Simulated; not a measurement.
# Simulated STM of Ag(110)-(1x3)-Au, hollow site, part 2 of 3

Wanted: filled- and empty-state images of Ag(110)-(1x3)-Au, hollow site.

Plane-wave DFT, r2SCAN, built-in PAW (the session's first sound run).

So far. Step 2 (Relaxing the slab): The work function of the upper face is 4.43 eV.

### 3. Band densities for the images

This step: plane-wave DFT, r2SCAN, built-in PAW; Tersoff-Hamann images.

In the Tersoff-Hamann model the current follows the density of the states between the Fermi level and the bias, at the tip's place. That density is a faint tail, so the mesh is dense, empty bands are added and converged tightly, and narrow windows give the spectrum.

File input.yaml:

```yaml
crystal:
  lattice:
    - [12.27, 0.0, 0.0]
    - [0.0, 2.8920667351, 0.0]
    - [0.0, 0.0, 24.1765796989]
  atoms:
    - { symbol: Ag, position: [1.7e-09, 0.0, 0.3515799218] }
    - { symbol: Ag, position: [0.3333333317, 0.0, 0.3515799218] }
    - { symbol: Ag, position: [0.6666666667, 0.0, 0.3515799218] }
    - { symbol: Ag, position: [0.1666666667, 0.5, 0.411391251] }
    - { symbol: Ag, position: [0.5000000017, 0.5, 0.411391251] }
    - { symbol: Ag, position: [0.8333333317, 0.5, 0.411391251] }
    - { symbol: Ag, position: [-0.0023832051, 0.0, 0.4718051558] }
    - { symbol: Ag, position: [0.3357165384, 0.0, 0.4718051558] }
    - { symbol: Ag, position: [0.6666666667, 0.0, 0.4710046958] }
    - { symbol: Ag, position: [0.1666666667, 0.5, 0.5285602562] }
    - { symbol: Ag, position: [0.4999349476, 0.5, 0.533867652] }
    - { symbol: Ag, position: [0.8333983857, 0.5, 0.533867652] }
    - { symbol: Ag, position: [-0.0046996321, 0.0, 0.5926031841] }
    - { symbol: Ag, position: [0.3380329655, 0.0, 0.5926031841] }
    - { symbol: Ag, position: [0.6666666667, 0.0, 0.5886144154] }
    - { symbol: Au, position: [0.1666666667, 0.5, 0.6437882332] }
kpoints:
  mp_grid: { grid: [6, 20, 1] }
hamiltonian:
  xc: r2scan
scf:
  occupations: { method: fermi_dirac, width: 0.05 }
  convergence: { dr2_threshold: 1.0e-09 }
  n_extra_bands: 31
efield:
  axis: 3
  dipole_correction: true
  ramp_position: 0.97
  ramp_width: 0.06
output:
  band_densities:
    - { e_range: [-0.2, 0] }
    - { e_range: [-0.7, 0] }
    - { e_range: [-1.5, 0] }
    - { e_range: [0, 0.2] }
    - { e_range: [0, 0.7] }
    - { e_range: [0, 1.5] }
    - { e_range: [-2.0, -1.8] }
    - { e_range: [-1.8, -1.6] }
    - { e_range: [-1.6, -1.4] }
    - { e_range: [-1.4, -1.2] }
    - { e_range: [-1.2, -1.0] }
    - { e_range: [-1.0, -0.8] }
    - { e_range: [-0.8, -0.6] }
    - { e_range: [-0.6, -0.4] }
    - { e_range: [-0.4, -0.2] }
    - { e_range: [0.2, 0.4] }
    - { e_range: [0.4, 0.6] }
    - { e_range: [0.6, 0.8] }
    - { e_range: [0.8, 1.0] }
    - { e_range: [1.0, 1.2] }
    - { e_range: [1.2, 1.4] }
    - { e_range: [1.4, 1.6] }
    - { e_range: [1.6, 1.8] }
    - { e_range: [1.8, 2.0] }
  band_residual_tolerance: 0.0001
  dos: { projected: true, e_range: [-5, 4] }
  write_potential: true
  write_density: true
  volumetric_format: npy
```

Launch:

```console
> dft run input.yaml --threads 4 --pin off --max-ram 12288MiB --backend cpu --events-out ev --progress --plain --runs-dir out
```

Numbers of over 12 decimals in the logs are rounded to 6 here.

The program printed:

```text
[...]
Crystal: 16 atoms, lattice volume = 857.922 Å³
Basis set: ecut = 500 eV, 21807 PW (Γ), exchange–correlation on 360×96×720 points (64 copies of the dense FFT grid, shifted against one another)
Bands: 183, of which v1, the nominal top of the filled ones, is band 152 counted from 1 (151 counted from 0)
Symmetry: 4 space group operations
[...]
k-points: 44 of 120
[...]
SCF iter   1: F=—  HF=-127218.163022 eV  |F-HF|=—  |Δ(HF+E_count)|=         —  Δρ=6.58e-3  dr2=4.21e-1  dr2_τ=1.95e-2  ethr=1.77e-3  p=-0.053 e·Å  D=-1.11e-2 V/Å  ΔV_dip=0.27 eV  dr2_dipole=2.04e-2  V_vac-E_F(+/−)=4.44/4.17 eV  ⟨swp⟩=7.0  Hψ=32505  notcnv=0  defer=511
[...]
SCF iter  14: F=-127218.124092 eV  HF=-127218.124092 eV  |F-HF|=2.18e-10  |Δ(HF+E_count)|=  1.02e-10  Δρ=5.13e-8  dr2=2.46e-10  dr2_τ=1.81e-12  ethr=1.00e-12  p=-0.067 e·Å  D=-1.42e-2 V/Å  ΔV_dip=0.34 eV  dr2_dipole=2.38e-12  V_vac-E_F(+/−)=4.43/4.09 eV  ⟨swp⟩=9.1  Hψ=21338  notcnv=0
SCF 1 converged in 14 iterations: F = -127218.124092 eV  dr2 = 2.46e-10
[...]
SCF converged after 14 iterations
an eigenvalue changed by more than its tolerance at an iteration that met the thresholds in force, so the SCF went on 2 times, its first undamped step at iteration 11: the last check found none over its tolerance
Free energy (F): -127218.124092 eV
[...]
Internal energy: -127218.093094 eV  (E = F + TS)
E sigma→0 (E₀):  -127218.108593 eV
Entropy (-TS):   -0.030998 eV (-1.937 meV/atom)
Fermi energy:    2.686973 eV
Dipole field:    D = -0.014199 V/Å  (p = -0.067322 e·Å, saw-weighted, corrected)
Work function:   Φ+ = 4.4321 eV   Φ− = 4.0888 eV
[...]
--- Band table (eV; the first three rows and the last of 44) ---
  k-point 0: bands = [... 148 lower, 0.0229, 0.1997, 0.4187, 1.2244, 1.2649, 1.4215, 1.8956, 2.6386, ... 27 higher]
  k-point 1: bands = [... 148 lower, -0.0182, 0.1277, 0.4799, 1.3353, 1.3655, 1.4918, 1.9841, 2.7137, ... 27 higher]
  k-point 2: bands = [... 148 lower, -0.0616, -0.0279, 0.6463, 1.6206, 1.6221, 1.7007, 2.2268, 2.9242, ... 27 higher]
  k-point 43: bands = [... 148 lower, 3.3324, 3.3329, 3.6909, 3.7353, 3.8426, 4.0180, 4.8478, 4.9420, ... 27 higher]
--- Band densities, each state counted as filled ---
  window                                       electrons  max residual (eV)  cut levels
  e_range: [-0.2, 0]                            0.650000             3.1e-6           0
  e_range: [-0.7, 0]                            2.800000             3.1e-6           0
  e_range: [-1.5, 0]                            6.116667             3.1e-6           0
  e_range: [0, 0.2]                             0.766667             4.5e-6           0
  e_range: [0, 0.7]                             3.283333             1.2e-5           0
  e_range: [0, 1.5]                             7.483333             2.7e-5           0
  e_range: [-2, -1.8]                           0.466667             7.7e-7           0
  e_range: [-1.8, -1.6]                         0.633333             7.5e-7           0
  e_range: [-1.6, -1.4]                         0.683333             8.3e-7           0
  e_range: [-1.4, -1.2]                         0.900000             8.0e-7           0
  e_range: [-1.2, -1]                           0.833333             8.4e-7           0
  e_range: [-1, -0.8]                           0.733333             8.0e-7           0
  e_range: [-0.8, -0.6]                         0.750000             8.7e-7           0
  e_range: [-0.6, -0.4]                         0.566667             9.3e-7           0
  e_range: [-0.4, -0.2]                         1.183333             1.0e-6           0
  e_range: [0.2, 0.4]                           1.083333             4.8e-6           0
  e_range: [0.4, 0.6]                           0.883333             5.6e-6           0
  e_range: [0.6, 0.8]                           1.083333             1.5e-5           0
  e_range: [0.8, 1]                             0.866667             2.7e-5           0
  e_range: [1, 1.2]                             1.466667             1.9e-5           0
  e_range: [1.2, 1.4]                           0.966667             2.5e-5           0
  e_range: [1.4, 1.6]                           0.833333             2.6e-5           0
  e_range: [1.6, 1.8]                           1.283333             2.3e-5           0
  e_range: [1.8, 2]                             0.833333             2.8e-5           0
```

Run time: 6.4 min. Hardware: 4 threads of AMD EPYC 9R14 (Zen 4), shared host; peak memory 11 GiB; 25 min of CPU time.

In the SCF lines HF is the Harris–Foulkes energy and dr2 the Hartree energy of the density residual, in eV; the loop may stop once dr2 is under the threshold and the program's other checks hold. Hψ counts applications of the Hamiltonian.

This step gave:

- energy at zero smearing: -127218.1086 eV
- work function, upper face: 4.432 eV
- work function, lower face: 4.089 eV
- dipole along the normal: -0.06732 e·Å
- decay constant at -0.2 V: 1.163 Å⁻¹
- decay constant at -0.7 V: 1.210 Å⁻¹
- decay constant at -1.5 V: 1.250 Å⁻¹
- decay constant at +0.2 V: 1.107 Å⁻¹
- decay constant at +0.7 V: 1.094 Å⁻¹
- decay constant at +1.5 V: 1.068 Å⁻¹
- step between the vacuum levels: 0.3433 eV

Tip height over the top atom over a1 and a2. Constant current at the density 1.143e-05 e/Å^3, sample bias -0.2 V.

Ten even steps from '_' (1.85 Å) to '@' (3.58 Å):
```
**##%%@@@@@@@@@@%%##**==--..__________......__________..--==
**##%%@@@@@@@@@@%%##**==--..__________......__________..--==
**##%%@@@@@@@@@@%%##**==--..__________......__________..--==
**##%%@@@@@@@@@@%%##**==--..____________..____________..--==
**##%%@@@@@@@@@@%%##**==--..____________..____________..--==
**##%%@@@@@@@@@@%%##**==--..____________..____________..--==
**##%%@@@@@@@@@@%%##**==--..____________..____________..--==
**##%%@@@@@@@@@@%%##**==--..____________..____________..--==
**##%%@@@@@@@@@@%%##**==--..__________________________..--==
**##%%@@@@@@@@@@%%##**==--..__________________________..--==
**##%%@@@@@@@@@@%%##**==--..__________________________..--==
**##%%@@@@@@@@@@%%##**==--..__________________________..--==
**##%%@@@@@@@@@@%%##**==--..__________________________..--==
**##%%@@@@@@@@@@%%##**==--..__________________________..--==
**##%%@@@@@@@@@@%%##**==--..__________________________..--==
**##%%@@@@@@@@@@%%##**==--..____________..____________..--==
**##%%@@@@@@@@@@%%##**==--..____________..____________..--==
**##%%@@@@@@@@@@%%##**==--..____________..____________..--==
**##%%@@@@@@@@@@%%##**==--..____________..____________..--==
**##%%@@@@@@@@@@%%##**==--..____________..____________..--==
**##%%@@@@@@@@@@%%##**==--..__________......__________..--==
**##%%@@@@@@@@@@%%##**==--..__________......__________..--==
**##%%@@@@@@@@@@%%##**==--..__________......__________..--==
**##%%@@@@@@@@@@%%##**==--..__________......__________..--==
```
Columns: a1 from 0 to 0.967; rows upwards: a2 from 0 to 0.958.

Tip height over the top atom over a1 and a2. Constant current at the density 1.099e-07 e/Å^3, sample bias -0.2 V.

Values in Å, 12 rows by 16 columns, each cell a mean:
```
5.16 5.36 5.46 5.45 5.34 5.12 4.80 4.40 4.04 3.89 3.87 3.87 3.90 4.08 4.44 4.84
5.16 5.36 5.46 5.45 5.34 5.12 4.80 4.40 4.04 3.89 3.87 3.87 3.90 4.08 4.44 4.84
5.16 5.36 5.46 5.45 5.34 5.12 4.80 4.40 4.04 3.88 3.86 3.86 3.90 4.08 4.44 4.84
5.16 5.36 5.46 5.45 5.34 5.12 4.80 4.40 4.04 3.88 3.86 3.86 3.90 4.08 4.44 4.84
5.16 5.36 5.46 5.45 5.34 5.12 4.80 4.40 4.04 3.88 3.86 3.86 3.90 4.08 4.45 4.84
5.16 5.36 5.46 5.45 5.34 5.12 4.80 4.40 4.04 3.88 3.86 3.86 3.89 4.08 4.45 4.84
5.16 5.36 5.46 5.45 5.34 5.12 4.80 4.40 4.04 3.88 3.86 3.86 3.90 4.08 4.45 4.84
5.16 5.36 5.46 5.45 5.34 5.12 4.80 4.40 4.04 3.88 3.86 3.86 3.90 4.08 4.44 4.84
5.16 5.36 5.46 5.45 5.34 5.12 4.80 4.40 4.04 3.88 3.86 3.86 3.90 4.08 4.44 4.84
5.16 5.36 5.46 5.45 5.34 5.12 4.80 4.40 4.04 3.89 3.86 3.86 3.90 4.08 4.44 4.84
5.16 5.36 5.46 5.45 5.34 5.12 4.80 4.40 4.04 3.89 3.87 3.87 3.90 4.08 4.44 4.84
5.16 5.36 5.46 5.45 5.34 5.12 4.80 4.40 4.04 3.89 3.87 3.87 3.90 4.08 4.44 4.84
```
Columns: a1 from 0 to 0.967; rows upwards: a2 from 0 to 0.958.

Tip height over the top atom over a1 and a2. Constant current at the density 2.699e-07 e/Å^3, sample bias -0.7 V.

Values in Å, 12 rows by 16 columns, each cell a mean:
```
5.15 5.34 5.44 5.43 5.32 5.11 4.81 4.46 4.19 4.10 4.10 4.09 4.11 4.22 4.50 4.84
5.15 5.34 5.44 5.43 5.32 5.11 4.81 4.46 4.19 4.10 4.09 4.09 4.11 4.22 4.50 4.84
5.15 5.34 5.44 5.43 5.32 5.11 4.81 4.46 4.19 4.10 4.09 4.09 4.10 4.22 4.50 4.85
5.15 5.35 5.44 5.43 5.32 5.11 4.81 4.46 4.19 4.10 4.09 4.09 4.10 4.22 4.50 4.85
5.15 5.35 5.44 5.43 5.32 5.11 4.81 4.46 4.19 4.10 4.09 4.09 4.10 4.22 4.50 4.85
5.15 5.35 5.44 5.43 5.32 5.11 4.81 4.46 4.19 4.10 4.09 4.09 4.10 4.22 4.50 4.85
5.15 5.35 5.44 5.43 5.32 5.11 4.81 4.46 4.19 4.10 4.09 4.09 4.10 4.22 4.50 4.85
5.15 5.35 5.44 5.43 5.32 5.11 4.81 4.46 4.19 4.10 4.09 4.09 4.10 4.22 4.50 4.85
5.15 5.34 5.44 5.43 5.32 5.11 4.81 4.46 4.19 4.10 4.09 4.09 4.10 4.22 4.50 4.85
5.15 5.34 5.44 5.43 5.32 5.11 4.81 4.46 4.19 4.10 4.09 4.09 4.10 4.22 4.50 4.85
5.15 5.34 5.44 5.43 5.32 5.11 4.81 4.46 4.19 4.10 4.09 4.09 4.11 4.22 4.50 4.84
5.15 5.34 5.44 5.43 5.32 5.11 4.81 4.46 4.19 4.10 4.10 4.09 4.11 4.22 4.50 4.84
```
Columns: a1 from 0 to 0.967; rows upwards: a2 from 0 to 0.958.

Tip height over the top atom over a1 and a2. Constant current at the density 5.425e-05 e/Å^3, sample bias -1.5 V.

Values in Å, 12 rows by 16 columns, each cell a mean:
```
3.04 3.32 3.45 3.44 3.28 2.99 2.64 2.37 2.28 2.33 2.40 2.39 2.32 2.28 2.40 2.68
3.05 3.32 3.46 3.45 3.29 3.00 2.64 2.37 2.27 2.33 2.39 2.39 2.32 2.28 2.40 2.68
3.05 3.33 3.47 3.45 3.30 3.00 2.65 2.37 2.27 2.32 2.39 2.38 2.31 2.28 2.39 2.68
3.06 3.34 3.47 3.46 3.31 3.01 2.65 2.37 2.27 2.32 2.38 2.38 2.31 2.27 2.39 2.69
3.07 3.35 3.48 3.47 3.31 3.02 2.65 2.37 2.26 2.32 2.38 2.37 2.31 2.27 2.39 2.69
3.07 3.35 3.48 3.47 3.32 3.02 2.65 2.36 2.26 2.32 2.38 2.37 2.30 2.27 2.39 2.69
3.07 3.35 3.48 3.47 3.31 3.02 2.65 2.37 2.26 2.32 2.38 2.37 2.31 2.27 2.39 2.69
3.07 3.34 3.48 3.47 3.31 3.01 2.65 2.37 2.27 2.32 2.38 2.38 2.31 2.27 2.39 2.69
3.06 3.33 3.47 3.46 3.30 3.01 2.65 2.37 2.27 2.32 2.39 2.38 2.31 2.28 2.39 2.68
3.05 3.33 3.46 3.45 3.29 3.00 2.64 2.37 2.27 2.33 2.39 2.38 2.32 2.28 2.39 2.68
3.04 3.32 3.45 3.44 3.28 2.99 2.64 2.37 2.28 2.33 2.39 2.39 2.32 2.28 2.40 2.68
3.04 3.31 3.45 3.44 3.28 2.99 2.64 2.37 2.28 2.33 2.40 2.39 2.32 2.28 2.40 2.68
```
Columns: a1 from 0 to 0.967; rows upwards: a2 from 0 to 0.958.

Density over a1 and a2. Constant height 5 Å over the top atom, sample bias +0.2 V.

Ten even steps from '0' (0.19 × 1e-7 e/Å³) to '9' (6.65 × 1e-7 e/Å³):
```
457899987542110000000000000112
457899987542110000000000000112
457899987542110000000000000112
457899987542110000000000000112
457899987542110000000000000112
457899987542110000000000000112
457899987542110000000000000112
457899987542110000000000000112
457899987542110000000000000112
457899987542110000000000000112
457899987542110000000000000112
457899987542110000000000000112
457899987542110000000000000112
457899987542110000000000000112
457899987542110000000000000112
457899987542110000000000000112
457899987542110000000000000112
457899987542110000000000000112
457899987542110000000000000112
457899987542110000000000000112
457899987542110000000000000112
457899987542110000000000000112
457899987542110000000000000112
457899987542110000000000000112
```
Columns: a1 from 0 to 0.967; rows upwards: a2 from 0 to 0.958.

Table of local density of states 4 A over the top atom by energy, zero at the Fermi level; values in e/(Å³ eV):

| energy (eV) | mean over the cell | over Au (atom 16) | over Ag (atom 13) |
| --- | --- | --- | --- |
| -1.90 | 1.5e-6 | 5.7e-6 | 1.6e-6 |
| -1.70 | 1.4e-6 | 5.3e-6 | 1.5e-6 |
| -1.50 | 1.8e-6 | 5.0e-6 | 1.9e-6 |
| -1.30 | 1.4e-6 | 3.3e-6 | 1.6e-6 |
| -1.10 | 1.5e-6 | 4.5e-6 | 1.5e-6 |
| -0.90 | 2.1e-6 | 6.9e-6 | 2.1e-6 |
| -0.70 | 2.0e-6 | 6.0e-6 | 2.1e-6 |
| -0.50 | 2.0e-6 | 7.1e-6 | 2.2e-6 |
| -0.30 | 6.2e-6 | 2.2e-5 | 6.8e-6 |
| -0.10 | 5.7e-6 | 2.0e-5 | 6.2e-6 |
| 0.10 | 1.0e-5 | 3.5e-5 | 1.1e-5 |
| 0.30 | 2.3e-5 | 7.5e-5 | 2.8e-5 |
| 0.50 | 2.1e-5 | 6.7e-5 | 2.4e-5 |
| 0.70 | 2.7e-5 | 7.4e-5 | 3.5e-5 |
| 0.90 | 9.8e-6 | 1.5e-5 | 1.4e-5 |
| 1.10 | 3.0e-5 | 7.6e-5 | 3.1e-5 |
| 1.30 | 1.6e-5 | 3.7e-5 | 1.8e-5 |
| 1.50 | 2.5e-5 | 7.0e-5 | 2.7e-5 |
| 1.70 | 3.2e-5 | 8.8e-5 | 3.5e-5 |
| 1.90 | 1.3e-5 | 3.2e-5 | 1.7e-5 |

States from -1.5 to 0 eV. Planar mean of the window's density against height over the top atom:

| height over the top atom (Å) | planar mean of the window's density (e/Å³) |
| --- | --- |
| 1.50 | 0.00186 |
| 1.75 | 0.00108 |
| 2.00 | 6.1e-4 |
| 2.25 | 3.4e-4 |
| 2.50 | 1.9e-4 |
| 2.75 | 1.0e-4 |
| 3.00 | 5.4e-5 |
| 3.25 | 2.9e-5 |
| 3.50 | 1.6e-5 |
| 3.75 | 8.3e-6 |
| 4.00 | 4.5e-6 |
| 4.25 | 2.4e-6 |
| 4.50 | 1.3e-6 |
| 4.75 | 6.9e-7 |
| 5.00 | 3.7e-7 |
| 5.25 | 2.0e-7 |
| 5.50 | 1.1e-7 |
| 5.75 | 5.8e-8 |
| 6.00 | 3.1e-8 |
| 6.25 | 1.7e-8 |
| 6.50 | 9.2e-9 |
| 6.75 | 5.0e-9 |
| 7.00 | 2.7e-9 |

Projected DOS per atom over height of the atomic layer and energy from the Fermi level. Layers: Ag3 Ag3 Ag3 Ag3 Ag3 Au from below.

Ten even steps from '0' (0.0 states/eV) to '9' (5.4 states/eV), each cell a mean:
```
000000
000000
000000
000000
000000
000000
000000
000000
000000
000000
000000
000000
000000
000000
000000
000002
000017
333349
865675
855564
844473
666553
```
Columns: height of the atomic layer (Å) from 8.5 to 15.6 (not evenly spaced); rows upwards: energy from the Fermi level (eV) from -4.97 to 3.92.

Band density in the ca plane at fractional y = 0.500, with atoms of Ag and Au within 0.2 Å of it.

Ten steps, logarithmic in the rise over the least value, from '0' (0.00 × 1e-2 Å⁻³) to '9' (1.46 × 1e-2 Å⁻³), each cell a mean:
```
34566655455666655555555443211000000000000000
34556655555566655555555432210000000000000000
34555555665555556655544332100000000000000000
33455546996455469964443321100000000000000000
23455556886455468864544321100000000000000000
34455666555555555555554432100000000000000000
34555555555565555555665432110000000000000000
34555554445566554555666543210000000000000000
34555555455566555555665543210000000000000000
34555655555555555555555432100000000000000000
23455666665555556655554332100000000000000000
23455557996455469964444321100000000000000000
34455556886555568864444321100000000000000000
34556655555566555555554432110000000000000000
34566655455666655555555443210000000000000000
34566555455666655555555543321000000000000000
34555555555666555555555444432110000000000000
23455555555555555554444455543210000000000000
23345566665555567665334666664321000000000000
22345567997555689875336897775421000000000000
22345567886555689865336887765321000000000000
23445566555555555655434556654321000000000000
34455555555566555555444455443210000000000000
34556555555666655555555544322100000000000000
```
Columns run along c (16.0 Å, from fractional 0.29 to 0.95 of the cell), rows up along a (12.3 Å). Atoms in or near the plane, at fractional coordinates: Ag at (0.41, 0.17), Ag at (0.41, 0.50), Ag at (0.41, 0.83), Ag at (0.53, 0.17), Ag at (0.53, 0.50), Ag at (0.53, 0.83), Au at (0.64, 0.17).

Band density in the ca plane at fractional y = 0.500, with atoms of Ag and Au within 0.2 Å of it.

Values in units of 1e-2 Å⁻³, 13 rows by 16 columns, each cell a mean:
```
0.5 1.0 0.8 0.6 0.8 0.7 0.7 0.9 0.6 0.2 0.0 0.0 0.0 0.0 0.0 0.0
0.3 0.8 1.0 1.8 0.8 1.0 1.8 0.8 0.4 0.1 0.0 0.0 0.0 0.0 0.0 0.0
0.3 0.8 1.1 2.1 0.8 1.0 2.1 0.7 0.4 0.1 0.0 0.0 0.0 0.0 0.0 0.0
0.4 1.0 0.9 0.6 0.8 0.7 0.6 0.9 0.6 0.1 0.0 0.0 0.0 0.0 0.0 0.0
0.5 1.0 0.8 0.6 0.8 0.6 0.6 0.9 0.6 0.1 0.0 0.0 0.0 0.0 0.0 0.0
0.3 0.8 1.0 1.0 0.8 0.8 1.0 0.8 0.4 0.1 0.0 0.0 0.0 0.0 0.0 0.0
0.3 0.7 1.1 2.9 0.7 1.2 2.9 0.7 0.3 0.1 0.0 0.0 0.0 0.0 0.0 0.0
0.4 0.9 0.9 0.8 0.8 0.8 0.8 0.9 0.5 0.1 0.0 0.0 0.0 0.0 0.0 0.0
0.5 1.0 0.7 0.5 0.8 0.7 0.6 0.8 0.7 0.3 0.1 0.0 0.0 0.0 0.0 0.0
0.3 0.8 0.8 0.7 0.7 0.7 0.6 0.5 0.7 0.9 0.2 0.0 0.0 0.0 0.0 0.0
0.2 0.6 1.3 3.0 0.6 1.9 2.2 0.3 3.0 1.8 0.5 0.0 0.0 0.0 0.0 0.0
0.3 0.7 1.0 1.3 0.7 1.0 1.1 0.4 1.4 1.4 0.4 0.0 0.0 0.0 0.0 0.0
0.5 1.0 0.8 0.6 0.8 0.7 0.6 0.7 0.7 0.5 0.1 0.0 0.0 0.0 0.0 0.0
```
Columns run along c (16.0 Å, from fractional 0.29 to 0.95 of the cell), rows up along a (12.3 Å). Atoms in or near the plane, at fractional coordinates: Ag at (0.41, 0.17), Ag at (0.41, 0.50), Ag at (0.41, 0.83), Ag at (0.53, 0.17), Ag at (0.53, 0.50), Ag at (0.53, 0.83), Au at (0.64, 0.17).

(Continued in part 3 of 3.)

[Logs are printed without paths, hosts, clocks, repeated set-up lines and the standing remarks that a program may print on its own settings, such as how far it seeks lower states.]

[Hosts, paths, dates, database ids (printed as entryN), source tags and the programs' standing remarks are cut or masked in the printed files.]
